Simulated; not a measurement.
Computed results, one entry a study.

## Sn2SeO (built on the sites of a database entry of SnSe): relaxing the cell for a phonon run

Symmetry: Amm2, No. 38, orthorhombic system. The conventional cell has a = 3.897 Å, b = 3.970 Å, c = 10.707 Å, α = 90.00°, β = 90.00°, γ = 90.00°. Nearest to Sn lie 3 Se at 2.74 to 3.28 Å and 4 O at 2.83 Å. Nearest to Sn lie 1 O at 2.04 Å and 4 Se at 2.79 Å. Nearest to Se lie 7 Sn at 2.74 to 3.28 Å. Nearest to O lie 1 Sn at 2.04 Å. Farther neighbours and most contacts between anions are not listed.

```xyz
4
Lattice="1.9848 -5.3535 0.0000 1.9848 5.3535 0.0000 0.0000 0.0000 3.8966" Properties=species:S:1:pos:R:3 pbc="T T T"
Sn    1.9848   -4.1321    0.9741
Sn    1.9848    3.7820    2.9224
Se    1.9848   -1.3916    0.9741
O     1.9848    1.7417    2.9224
```

```
method                                       : DFT LDA, scalar-relativistic, plane waves, PAW
program                                      : unnamed code
settings of one run                          : cutoff 420 eV, 12×12×12 k-mesh, Methfessel-Paxton occupations, smearing width 0.2 eV
cost                                         : 4 runs, 4.3 min in all on 8 threads of Arm Neoverse N1, shared host (the runs of this entry)
notes                                        : The structure was built from a prototype and need not be the compound’s stable phase. Spin-orbit coupling is left out, which can matter for the heavy elements here. The starting cell was built on a prototype and not taken from a measurement, so the phase need not exist.
space group after relaxation (within 0.01 Å) : Amm2
lattice constant a                           : 3.897 Å
lattice constant b                           : 3.970 Å
lattice constant c                           : 10.707 Å
volume per atom                              : 20.7 Å³
```

The largest force component left is 0.59 meV/Å and the pressure is -0.003 GPa, within the tolerances set. The cell now holds 20.70 Å³/atom. The relaxation keeps the symmetry of its start, so it says nothing on stability against lower symmetry.

[Logs are printed without paths, hosts, clocks, repeated set-up lines and the standing remarks that a program may print on its own settings, such as how far it seeks lower states.]

[Hosts, paths, dates, database ids (printed as entryN), source tags and the programs' standing remarks are cut or masked in the printed files.]
